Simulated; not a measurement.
**BeSe (model cell, started as CsCl type): the cell at rest**

Wanted: the relaxed cell of BeSe (model cell, started as CsCl type).

Calculated with an electronic-structure code; DFT PBEsol, scalar-relativistic, plane waves, PAW; PAW set soft_1.

The structure was built from a prototype and need not be the compound's stable phase.

## (1) The structure

The structure is cubic, space group Pm-3m (No. 221). Conventional cell: a = 2.918 Å, b = 2.918 Å, c = 2.918 Å, α = 90.00°, β = 90.00°, γ = 90.00°. Be has 8 Se at 2.53 Å nearest. Nearest to Se lie 8 Be at 2.53 Å. Farther neighbours and most contacts between anions are not listed.

## (2) A coarse first look

First a cheap look: the gap decides the mesh and the occupations, the pressure tells how far the cell has to move.

input.yaml reads:

```yaml
crystal:
  lattice:
    - [2.91816, 0.0, 0.0]
    - [0.0, 2.91816, 0.0]
    - [0.0, 0.0, 2.91816]
  atoms:
    - { symbol: Be, position: [0.0, 0.0, 0.0] }
    - { symbol: Se, position: [0.5, 0.5, 0.5] }
kpoints:
  mp_grid: { grid: [6, 6, 6] }
hamiltonian:
  xc: pbesol
  pseudopotentials: { kind: paw, paw: { folder: soft_1 }, xc_functional: pbe }
scf:
  occupations: { method: gaussian, width: 0.1 }
output:
  forces: true
  stress: true
  eigenvalues: true
```

The run is started by

```sh
dft run input.yaml --threads 4 --pin off --max-ram 10240MiB --backend cpu --events-out ev --progress --plain --runs-dir out
```

Numbers of over 12 decimals in the logs are rounded to 6 here.

Log:

```text
Engine: dft, x86_64-unknown-linux-gnu
Pseudopotentials: kind: paw
Pseudopotential: Be, paw, valence charge 2, recommended cutoff 420 eV (normal), soft_1/Be.paw
Pseudopotential: Se, paw, valence charge 16, recommended cutoff 420 eV (normal), soft_1/Se.paw
Functional definition: PBEsol
  exchange = pbesol_x
  correlation = pbesol_c
Crystal: 2 atoms, lattice volume = 24.850 Å³
[...]
--- Band table (eV; the first three rows and the last of 20) ---
  k-point 0: bands = [... 5 lower, -4.6997, 11.0508, 11.0508, 11.0508, 14.8230, 17.4225, 17.4225, 23.6196]
  k-point 1: bands = [... 5 lower, -4.3287, 8.1619, 11.4563, 11.4563, 15.5234, 17.8725, 20.6917, 22.1334]
  k-point 2: bands = [... 5 lower, -3.3605, 4.6899, 12.5463, 12.5463, 16.1213, 19.1714, 19.3481, 19.3481]
  k-point 19: bands = [... 5 lower, 1.5415, 7.7405, 7.7405, 7.7405, 11.6116, 11.6116, 11.6116, 16.0850]
[key lines of the parts left out:]
SCF converged after 6 iterations
Free energy (F): -5513.538235 eV
Fermi energy:    12.821741 eV
P = ⅓ Tr σ = 14.7674 GPa (147.674 kbar)
```

Wall time 0.28 s (4 threads of Intel Xeon Platinum 8488C (Sapphire Rapids), shared host); peak memory 0.33 GiB.

This step gave:

```
pressure          : 14.77 GPa
volume per atom   : 12.43 Å³
gap on the k-mesh : 0 eV
```

The coarse mesh shows no gap and a pressure of 14.8 GPa.

## (3) Coarse relaxation

A rough relaxation comes first, because large forces or stress need no tight tolerances yet.

input.yaml, as its differences from that of step 2:

```diff
@@ -19 +19,6 @@
   eigenvalues: true
+relax:
+  adjacent_minimum: "off"
+  f_tol: 0.05
+  max_steps: 80
+  cell: { stress_tol: 0.5 }
```

Log:

```text
[...]
Crystal: 2 atoms, lattice volume = 24.850 Å³
Basis set: ecut = 420 eV, 461 PW (Γ), exchange–correlation on 40×40×40 points (8 copies of the dense FFT grid, shifted against one another)
Bands: 13, of which v1, the nominal top of the filled ones, is band 9 counted from 1 (8 counted from 0)
Symmetry: 48 space group operations
[...]
k-points: 20 of 216
[...]
--- Relaxed structure (2 steps of the walk, 2 accepted, 1 SCFs on fresh bases) ---
  F+E_penalty+E_count = -5513.69144260 eV   max|allowed force component| = 4.930e-31 eV/Å   (the final SCF, on the basis selected at the relaxed cell)
  cell:  # Å, volume = 28.7138 Å³
    - [3.062178, 0, 0]
    - [0, 3.062178, 0.0]
    - [0, 0.0, 3.062178]
  atoms:
    - { symbol: Be, position: [0, 0, 0] }
    - { symbol: Se, position: [0.5, 0.5, 0.5] }
[key lines of the parts left out:]
SCF converged after 5 iterations
Free energy (F): -5513.691443 eV
Fermi energy:    10.537567 eV
P = ⅓ Tr σ = 0.2047 GPa (2.047 kbar)
```

Run time: 0.68 s. Hardware: 4 threads; peak memory 0.35 GiB.

Step by step:

| step | energy less that of the first step (eV) | largest force component (eV/Å) | pressure (GPa) | volume (Å³) |
| --- | --- | --- | --- | --- |
| 1 | 0.0000 | 0.0000 | 14.77 | 24.85 |
| 2 | -0.1523 | 0.0000 | 0.19 | 28.71 |
| 3* | -0.1532 | 0.0000 | 0.20 | 28.71 |

Relaxation steps marked * repeat the geometry before them on a plane-wave basis chosen anew for their cell, so energy and pressure can jump there.

Forces are held to the 48 operations that the run works with; a distortion that breaks them can't arise in this run.

| conventional cell, symmetrised | before | after | change |
| --- | --- | --- | --- |
| a (Å) | 2.918 | 3.062 | +4.9 % |
| b (Å) | 2.918 | 3.062 | +4.9 % |
| c (Å) | 2.918 | 3.062 | +4.9 % |
| volume (Å³/atom) | 12.43 | 14.36 | +15.5 % |

Final coordinates:

```xyz
2
Lattice="3.0622 0.0000 0.0000 0.0000 3.0622 0.0000 0.0000 0.0000 3.0622" Properties=species:S:1:pos:R:3 pbc="T T T"
Be    0.0000    0.0000    0.0000
Se    1.5311    1.5311    1.5311
```

Numbers from this step:

```
pressure        : 0.2047 GPa
volume per atom : 14.36 Å³
```

In this step the volume went from 12.43 to 14.36 Å³/atom.

## (4) Relaxation

The cell and atoms are relaxed, since residual forces and stress would shift the frequencies.

input.yaml, the sections that differ from step 3:

```yaml
crystal:
  lattice:
    - [3.0621780583, 0.0, 0.0]
    - [0.0, 3.0621780583, 0.0]
    - [0.0, 0.0, 3.0621780583]
  atoms:
    - { symbol: Be, position: [0.0, 0.0, 0.0] }
    - { symbol: Se, position: [0.5, 0.5, 0.5] }
kpoints:
  mp_grid: { grid: [14, 14, 14] }
output:
  forces: true
  stress: true
  eigenvalues: true
  write_density: true
  write_potential: true
  elf: true
  volumetric_format: npy
relax:
  adjacent_minimum: "off"
  f_tol: 0.005
  max_steps: 80
  cell: { stress_tol: 0.05 }
# hamiltonian, scf: as in step 3
```

Log:

```text
[...]
Crystal: 2 atoms, lattice volume = 28.714 Å³
Basis set: ecut = 420 eV, 587 PW (Γ), exchange–correlation on 48×48×48 points (8 copies of the dense FFT grid, shifted against one another)
Bands: 13, of which v1, the nominal top of the filled ones, is band 9 counted from 1 (8 counted from 0)
[... 1 set-up line as in the run before ...]
[...]
k-points: 120 of 2744
[...]
SCF iter   1: F=—  HF=-5513.650353 eV  |F-HF|=—  |Δ(HF+E_count)|=         —  Δρ=1.94e-2  dr2=2.89e-2  ethr=3.10e-3  ⟨swp⟩=6.0  Hψ=8902  notcnv=0
[...]
SCF iter   7: F=-5513.649466 eV  HF=-5513.649466 eV  |F-HF|=8.14e-10  |Δ(HF+E_count)|=   2.44e-7  Δρ=1.96e-6  dr2=3.39e-10  ethr=5.56e-10  ⟨swp⟩=5.7  Hψ=8662  notcnv=0
SCF 1 converged in 7 iterations: F = -5513.649466 eV  dr2 = 3.39e-10
[...]
relax step   1: F+E_penalty+E_count = -5513.64946649 eV  Δ(F+E_penalty+E_count) = +0.000e0 eV  max|allowed force component| = 3.313e-29 eV/Å  Δτ_max = 0.0000 Å  P = +0.584 GPa  Ω = 28.714 Å³  (7 SCF iters, dr2 threshold 1.00e-7 eV, accepted)
Crystal: 2 atoms, lattice volume = 29.012 Å³
[...]
SCF iter   4: F=-5513.649729 eV  HF=-5513.649729 eV  |F-HF|=1.12e-8  |Δ(HF+E_count)|=   2.25e-7  Δρ=1.58e-5  dr2=5.94e-8  ethr=1.11e-9  ⟨swp⟩=8.2  Hψ=10253  notcnv=0
SCF 2 converged in 4 iterations: F = -5513.649729 eV  dr2 = 5.94e-8
  Residual-converged pass: ⟨swp⟩=1.0  Hψ=2040  notcnv=0  max |occ|·‖R‖ = 7.1e-9 eV (tolerance 1.0e-8 eV)  dr2=5.94e-8  dr2_onsite=2.02e-8  max |Δocc| = 5.9e-11
relax step   2: F+E_penalty+E_count = -5513.64972898 eV  Δ(F+E_penalty+E_count) = -2.625e-4 eV  max|allowed force component| = 1.479e-31 eV/Å  Δτ_max = 0.0000 Å  P = -0.249 GPa  Ω = 29.012 Å³  energy of the carried Pulay correction = -4.390e-5 eV  (4 SCF iters, dr2 threshold 2.00e-7 eV, accepted)
Crystal: 2 atoms, lattice volume = 28.923 Å³
[...]
SCF iter   6: F=-5513.649813 eV  HF=-5513.649813 eV  |F-HF|=1.82e-12  |Δ(HF+E_count)|=  5.28e-11  Δρ=7.65e-8  dr2=6.86e-13  ethr=1.05e-12  ⟨swp⟩=4.0  Hψ=6747  notcnv=0
SCF 3 converged in 6 iterations: F = -5513.649813 eV  dr2 = 6.86e-13
relax step   3: F+E_penalty+E_count = -5513.64981268 eV  Δ(F+E_penalty+E_count) = -8.370e-5 eV  max|allowed force component| = 6.409e-31 eV/Å  Δτ_max = 0.0000 Å  P = -0.003 GPa  Ω = 28.923 Å³  energy of the carried Pulay correction = -3.075e-5 eV  (6 SCF iters, dr2 threshold 1.54e-7 eV, accepted)
[...]
SCF iter   6: F=-5513.649840 eV  HF=-5513.649840 eV  |F-HF|=1.82e-12  |Δ(HF+E_count)|=    0.00e0  Δρ=3.03e-8  dr2=9.38e-14  ethr=1.00e-12  ⟨swp⟩=3.9  Hψ=6312  notcnv=0
SCF 4 converged in 6 iterations: F = -5513.649840 eV  dr2 = 9.38e-14
relax step   4: F+E_penalty+E_count = -5513.64984025 eV  Δ(F+E_penalty+E_count) = -2.756e-5 eV  max|allowed force component| = 4.273e-31 eV/Å  Δτ_max = 0.0000 Å  P = -0.003 GPa  Ω = 28.923 Å³  stress off target by 2.59e-3 GPa  SCF on the basis re-selected at this cell (its energy is not comparable with the rows above)  (6 SCF iters)
[...]
SCF converged after 6 iterations
Free energy (F): -5513.649840 eV
[...]
Internal energy: -5513.644334 eV  (E = F + TS)
E sigma→0 (E₀):  -5513.647087 eV
Entropy (-TS):   -0.005506 eV (-2.753 meV/atom)
Fermi energy:    10.379891 eV
[...]
--- Stress (GPa, compression-positive) ---
       -0.002594       0.000000      -0.000000
        0.000000      -0.002594       0.000000
       -0.000000       0.000000      -0.002594
  P = ⅓ Tr σ = -0.0026 GPa (-0.026 kbar)
--- Band table (eV; the first three rows and the last of 120) ---
  k-point 0: bands = [... 5 lower, -5.6938, 8.8797, 8.8797, 8.8797, 11.2003, 15.3529, 15.3529, 19.8239]
  k-point 1: bands = [... 5 lower, -5.6352, 8.1404, 8.9438, 8.9438, 11.5677, 15.4287, 15.9095, 19.5938]
  k-point 2: bands = [... 5 lower, -5.4632, 6.7595, 9.1330, 9.1330, 12.0319, 15.6547, 17.3315, 18.9584]
  k-point 119: bands = [... 5 lower, -0.9512, 6.0894, 6.0894, 6.0894, 9.8049, 9.8049, 9.8049, 13.0201]
--- Relaxed structure (3 steps of the walk, 3 accepted, 1 SCFs on fresh bases) ---
[...]
cell:  # Å, volume = 28.9227 Å³
    - [3.069586, 0, 0]
    - [0, 3.069586, 0]
    - [0, 0, 3.069586]
  atoms:
    - { symbol: Be, position: [0, 0, 0] }
    - { symbol: Se, position: [0.5, 0.5, 0.5] }
```

It took 2.5 s on 4 threads; peak memory 0.44 GiB; 8.6 s of CPU time.

The steps of the relaxation:

| step | energy less that of the first step (eV) | largest force component (eV/Å) | pressure (GPa) | volume (Å³) |
| --- | --- | --- | --- | --- |
| 1 | 0.0000 | 0.0000 | 0.58 | 28.71 |
| 2 | -0.0003 | 0.0000 | -0.25 | 29.01 |
| 3 | -0.0003 | 0.0000 | 0.00 | 28.92 |
| 4* | -0.0004 | 0.0000 | 0.00 | 28.92 |

Relaxation steps marked * repeat the geometry before them on a plane-wave basis chosen anew for their cell, so energy and pressure can jump there.

The run keeps the 48 symmetry operations that it works with, so distortions that break them were not tested.

| conventional cell, symmetrised | before | after | change |
| --- | --- | --- | --- |
| a (Å) | 3.062 | 3.070 | +0.2 % |
| b (Å) | 3.062 | 3.070 | +0.2 % |
| c (Å) | 3.062 | 3.070 | +0.2 % |
| volume (Å³/atom) | 14.36 | 14.46 | +0.7 % |

Final coordinates:

```xyz
2
Lattice="3.0696 0.0000 0.0000 0.0000 3.0696 0.0000 0.0000 0.0000 3.0696" Properties=species:S:1:pos:R:3 pbc="T T T"
Be    0.0000    0.0000    0.0000
Se    1.5348    1.5348    1.5348
```

This step gave:

```
pressure        : -0.002594 GPa
volume per atom : 14.46 Å³
```

Valence density in the ac plane at fractional y = 0.500, with atoms of Se within 0.2 Å of it. It is the smooth field of the valence electrons, not physical close to the nuclei.

Values in e/Å³, 16 rows by 16 columns:
```
 0  0  0  0  0  0  0  0  0  0  0  0  0  0  0  0
 0  0  0  0  0  0  0  0  0  0  0  0  0  0  0  0
 0  0  0  0  0  0  0  1  1  1  0  0  0  0  0  0
 0  0  0  0  0  1  1  1  1  1  1  1  0  0  0  0
 0  0  0  0  1  1  1  2  3  2  1  1  1  0  0  0
 0  0  0  0  1  1  3  9 13  9  3  1  1  0  0  0
 0  0  0  1  1  2  9 28 42 28  9  2  1  1  0  0
 0  0  0  1  1  3 13 42 65 42 13  3  1  1  0  0
 0  0  0  1  1  2  9 28 42 28  9  2  1  1  0  0
 0  0  0  0  1  1  3  9 13  9  3  1  1  0  0  0
 0  0  0  0  1  1  1  2  3  2  1  1  1  0  0  0
 0  0  0  0  0  1  1  1  1  1  1  1  0  0  0  0
 0  0  0  0  0  0  0  1  1  1  0  0  0  0  0  0
 0  0  0  0  0  0  0  0  0  0  0  0  0  0  0  0
 0  0  0  0  0  0  0  0  0  0  0  0  0  0  0  0
 0  0  0  0  0  0  0  0  0  0  0  0  0  0  0  0
```
Columns run along a (3.1 Å), rows up along c (3.1 Å). Atoms in or near the plane, at fractional coordinates: Se at (0.50, 0.50).

ELF in the ac plane at fractional y = 0.500, with atoms of Se within 0.2 Å of it. It is the smooth field of the valence electrons, not physical close to the nuclei.

Ten even steps from '_' (0.08) to '@' (0.77):
```
......::::::::::::::::::::::....
....::--==++++++**++++++==--::..
..::--++##%%%%%%%%%%%%%%##++--::
..::==##%%@@@@@@@@@@@@@@%%##==::
..::++%%@@@@@@%%##%%@@@@@@%%++::
..::++%%@@@@##++--++##@@@@%%++::
__::++%%@@%%++..__..++%%@@%%++::
__::**%%@@##--______--##@@%%**::
__::++%%@@%%++..__..++%%@@%%++::
..::++%%@@@@##++--++##@@@@%%++::
..::++%%@@@@@@%%##%%@@@@@@%%++::
..::==##%%@@@@@@@@@@@@@@%%##==::
..::--++##%%%%%%%%%%%%%%##++--::
....::--==++++++**++++++==--::..
......::::::::::::::::::::::....
..............______............
```
Columns run along a (3.1 Å), rows up along c (3.1 Å). Atoms in or near the plane, at fractional coordinates: Se at (0.50, 0.50).

Electrostatic potential energy in the ac plane at fractional y = 0.500, with atoms of Se within 0.2 Å of it. With pseudopotentials it is smooth inside the atoms' cores, unlike the true potential.

Ten even steps from '_' (-10 eV) to '@' (23 eV):
```
********************************
************++++++++++**********
********++++----::----++++******
******++==::__________::==++****
******++::____......____::++****
****++--____::++**++::____--++**
****++--__..++@@@@@@++..__--++**
****++::__..**@@@@@@**..__::++**
****++--__..++@@@@@@++..__--++**
****++--____::++**++::____--++**
******++::____......____::++****
******++==::__________::==++****
********++++----::----++++******
************++++++++++**********
********************************
********************************
```
Columns run along a (3.1 Å; values clipped at the 3rd and 97th percentile), rows up along c (3.1 Å). Atoms in or near the plane, at fractional coordinates: Se at (0.50, 0.50).

In this step the volume went from 14.36 to 14.46 Å³/atom.

## (5) Relaxing to small forces for the phonons

Phonons need a cell at rest on their own settings, so the relaxation is repeated with tight tolerances on forces and stress on the k mesh and occupations of the first response run.

input.yaml reads:

```yaml
crystal:
  lattice:
    - [3.0695859228, 0.0, 0.0]
    - [0.0, 3.0695859228, 0.0]
    - [0.0, 0.0, 3.0695859228]
  atoms:
    - { symbol: Be, position: [0.0, 0.0, 0.0] }
    - { symbol: Se, position: [0.5, 0.5, 0.5] }
kpoints:
  mp_grid: { grid: [16, 16, 16] }
hamiltonian:
  xc: pbesol
  pseudopotentials: { kind: paw, paw: { folder: soft_1 }, xc_functional: pbe }
scf:
  occupations: { method: methfessel_paxton, width: 0.2 }
output:
  forces: true
  stress: true
  eigenvalues: true
relax:
  adjacent_minimum: "off"
  f_tol: 0.001
  max_steps: 60
  cell: { stress_tol: 0.01 }
```

Log:

```text
[...]
Crystal: 2 atoms, lattice volume = 28.923 Å³
Basis set: ecut = 420 eV, 587 PW (Γ), exchange–correlation on 48×48×48 points (8 copies of the dense FFT grid, shifted against one another)
Bands: 13, of which v1, the nominal top of the filled ones, is band 9 counted from 1 (8 counted from 0)
[... 1 set-up line as in the run before ...]
[...]
k-points: 165 of 4096
[...]
k-point 164: bands = [... 5 lower, -0.9190, 6.1128, 6.1128, 6.1128, 9.8553, 9.8553, 9.8553, 13.1082]
--- Relaxed structure (3 steps of the walk, 3 accepted, 1 SCFs on fresh bases) ---
[...]
cell:  # Å, volume = 28.8117 Å³
    - [3.065654, 0, 0]
    - [0, 3.065654, 0.0]
    - [0, 0.0, 3.065654]
  atoms:
    - { symbol: Be, position: [0, 0, 0] }
    - { symbol: Se, position: [0.5, 0.5, 0.5] }
[key lines of the parts left out:]
SCF converged after 6 iterations
Free energy (F): -5513.645155 eV
Fermi energy:    10.422493 eV
P = ⅓ Tr σ = -0.0010 GPa (-0.010 kbar)
```

It took 3 s on 4 threads; peak memory 0.45 GiB.

Step by step:

| step | energy less that of the first step (eV) | largest force component (eV/Å) | pressure (GPa) | volume (Å³) |
| --- | --- | --- | --- | --- |
| 1 | 0.0000 | 0.0000 | -0.31 | 28.92 |
| 2 | -0.0001 | 0.0000 | 0.14 | 28.76 |
| 3 | -0.0001 | 0.0000 | 0.00 | 28.81 |
| 4* | -0.0001 | 0.0000 | 0.00 | 28.81 |

Relaxation steps marked * repeat the geometry before them on a plane-wave basis chosen anew for their cell, so energy and pressure can jump there.

Forces are held to the 48 operations that the run works with; a distortion that breaks them can't arise in this run.

| conventional cell, symmetrised | before | after | change |
| --- | --- | --- | --- |
| a (Å) | 3.070 | 3.066 | -0.1 % |
| b (Å) | 3.070 | 3.066 | -0.1 % |
| c (Å) | 3.070 | 3.066 | -0.1 % |
| volume (Å³/atom) | 14.46 | 14.41 | -0.4 % |

The relaxed structure:

```cif
data_structure
_symmetry_space_group_name_H-M 'P 1'
_symmetry_Int_Tables_number 1
_cell_length_a 3.0657
_cell_length_b 3.0657
_cell_length_c 3.0657
_cell_angle_alpha 90.000
_cell_angle_beta 90.000
_cell_angle_gamma 90.000
_cell_volume 28.81
loop_
_atom_site_label
_atom_site_type_symbol
_atom_site_fract_x
_atom_site_fract_y
_atom_site_fract_z
_atom_site_occupancy
Be1 Be 0.00000 0.00000 0.00000 1
Se2 Se 0.50000 0.50000 0.50000 1
```

This step gave:

```yaml
pressure: -9.72e-4 GPa
volume_per_atom: 14.41 Å³
```

The forces vanish by symmetry and the pressure is -0.001 GPa, within the tolerances set. The cell now holds 14.41 Å³/atom.

## (6) Summary of results

```
space group after relaxation (within 0.01 Å) : Pm-3m
lattice constant a                           : 3.066 Å
lattice constant b                           : 3.066 Å
lattice constant c                           : 3.066 Å
volume per atom                              : 14.4 Å³
```

**Reading.** The forces vanish by symmetry and the pressure is -0.001 GPa, within the tolerances set. The cell now holds 14.41 Å³/atom. The relaxation keeps the symmetry of its start, so it says nothing on stability against lower symmetry. The PAW files were made for PBE and serve the other functionals too. The starting cell was built on a prototype and not taken from a measurement, so the phase need not exist.

[Logs are printed without paths, hosts, clocks, repeated set-up lines and the standing remarks that a program may print on its own settings, such as how far it seeks lower states.]

[Hosts, paths, dates, database ids (printed as entryN), source tags and the programs' standing remarks are cut or masked in the printed files.]
